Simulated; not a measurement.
Below: the partial phonon density of states against wavenumber of ZrSeS monolayer, Janus.

Level of theory: DFT PBEsol, scalar-relativistic, plane waves, PAW. Run with cutoff 420 eV, 12×12×1 k-mesh, 6×6×1 q-mesh, fixed occupations. Values taken over the cell's volume include its vacuum. The program's warnings: phonon interpolation lacks quadrupole term. In a sheet or slab the interpolated bending branch near Γ is rough, since the rotational sum rule isn't imposed. The program warns that the interpolation holds no quadrupole term, so branches close to Γ can be off in this crystal. The starting cell was built on a prototype and not taken from a measurement.

The partial phonon density of states has structure finer than the step of the table below, so its rows give means over 10 cm⁻¹, whole bins alone (the curve runs from -12.5 to 339 cm⁻¹). Peaks (cm⁻¹: height): S 226.3: 0.0503, 281.6: 0.0773, 299.2: 0.0358; Se 58.2: 0.0185, 100.2: 0.00932, 126.8: 0.0389, 144.5: 0.0468, 179.8: 0.0434, 210.8: 0.0224; Zr 58.2: 0.0450, 98.0: 0.0189, 126.8: 0.0176, 144.5: 0.0163, 179.8: 0.0183, 210.8: 0.0198, 299.2: 0.0209.

Phonopy on the run's constants, 17x17x1 mesh, Gaussian sigma 2.5 cm-1. Interpolated from a 6×6×1 q mesh. Partial phonon density of states against wavenumber; means over each step; values in 1/cm⁻¹/cell:

| wavenumber (cm⁻¹) | S | Se | Zr |
| --- | --- | --- | --- |
| 0 | 5.9e-4 | 0.00147 | 0.00169 |
| 10 | 7.9e-4 | 0.00200 | 0.00226 |
| 20 | 0.00121 | 0.00312 | 0.00358 |
| 30 | 0.00169 | 0.00448 | 0.00535 |
| 40 | 0.00190 | 0.00527 | 0.00699 |
| 50 | 0.00347 | 0.0104 | 0.0185 |
| 60 | 0.00419 | 0.0135 | 0.0311 |
| 70 | 8.3e-4 | 0.00249 | 0.00469 |
| 80 | 0.00128 | 0.00406 | 0.00690 |
| 90 | 0.00126 | 0.00432 | 0.00994 |
| 100 | 0.00172 | 0.00668 | 0.0155 |
| 110 | 0.00129 | 0.00758 | 0.0103 |
| 120 | 0.00150 | 0.0267 | 0.0145 |
| 130 | 0.00130 | 0.0293 | 0.0137 |
| 140 | 0.00171 | 0.0380 | 0.0146 |
| 150 | 0.00230 | 0.0255 | 0.0108 |
| 160 | 0.00216 | 0.00742 | 0.00633 |
| 170 | 0.00170 | 0.00717 | 0.00487 |
| 180 | 0.00425 | 0.0358 | 0.0159 |
| 190 | 0.00544 | 0.0157 | 0.0103 |
| 200 | 0.00574 | 0.00533 | 0.00617 |
| 210 | 0.0180 | 0.0199 | 0.0184 |
| 220 | 0.0256 | 0.0119 | 0.00796 |
| 230 | 0.0328 | 0.00540 | 0.00493 |
| 240 | 0.0160 | 0.00144 | 0.00341 |
| 250 | 0.0125 | 9.8e-4 | 0.00375 |
| 260 | 0.00318 | 1.4e-4 | 0.00108 |
| 270 | 0.00356 | 7.5e-5 | 7.4e-4 |
| 280 | 0.0554 | 0.00186 | 0.00515 |
| 290 | 0.0299 | 6.9e-4 | 0.00894 |
| 300 | 0.0309 | 6.6e-4 | 0.0174 |
| 310 | 0.0209 | 5.1e-4 | 0.0112 |
| 320 | 0.00498 | 1.4e-4 | 0.00272 |
| 330 | 1.7e-5 | 4.0e-7 | 9.8e-6 |

What are the main numbers here, and why do they look so?

The top quarter of the spectrum is 74 % motion of S, the lightest element. Distinct peaks of the partial phonon density of states (S) stand at 226, 282 and 299 cm⁻¹; the one at 282 cm⁻¹ is strongest.

Measured cost: 8.5 min on 8 threads of Arm Neoverse V2, shared host (DFPT phonons, PBEsol, ZrSeS, 3 atoms, k-mesh 12×12×1, cutoff 420 eV, q-mesh 6×6×1).

[Hosts, paths, dates, database ids (printed as entryN), source tags and the programs' standing remarks are cut or masked in the printed files.]
